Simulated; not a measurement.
Computed results, one entry a study.

1T-PbClBr monolayer in a perpendicular field. The cell holds 3 atoms: 1 Br, 1 Pb and 1 Cl. Its edges and angles: a = 4.361 Å, b = 4.361 Å, c = 21.224 Å, α = 90.0°, β = 90.0°, γ = 120.0°. Vacuum lies along c. The calculation used plane-wave DFT, PBE-D3(BJ), built-in PAW (and 2 further levels or steps), with cutoff 420 eV, 18×18×1 k-mesh, smearing width 0.02585 eV, 1 layers, stack 1T-PbClBr monolayer, PAW set soft 2 in one of its runs. The gap without field is 2.98 eV, the ionisation energy, upper face is 7.21 eV and the electron affinity, upper face is 4.23 eV. The step between the vacuum levels is 0.0808 eV. The equivalent conductor thickness, atoms held is 4.41 Å. It took 9 runs, 4.9 min in all on 2 threads of Arm Neoverse V1, shared host (the runs of this entry). The induced dipole equals that of a perfect conductor 4.41 Å thick, while the outer atoms lie 3.22 Å apart; an out-of-plane ε follows only once a thickness t is chosen, by 1 − 1/ε = 4.41 Å / t. The two faces differ: the vacuum level above lies 0.08 eV higher than the one below. The program's warnings: xc potential rough in thin density. Semilocal functionals give gaps that are too small, and excitons are not included. Spin-orbit coupling is left out, which matters for the bands of elements this heavy.

[Hosts, paths, dates, database ids (printed as entryN), source tags and the programs' standing remarks are cut or masked in the printed files.]

[Maps of the electrostatic potential energy from the program leave out the sawtooth potential of an applied field or a dipole correction, so their vacuum need not be flat; planar profiles and work functions include it.]
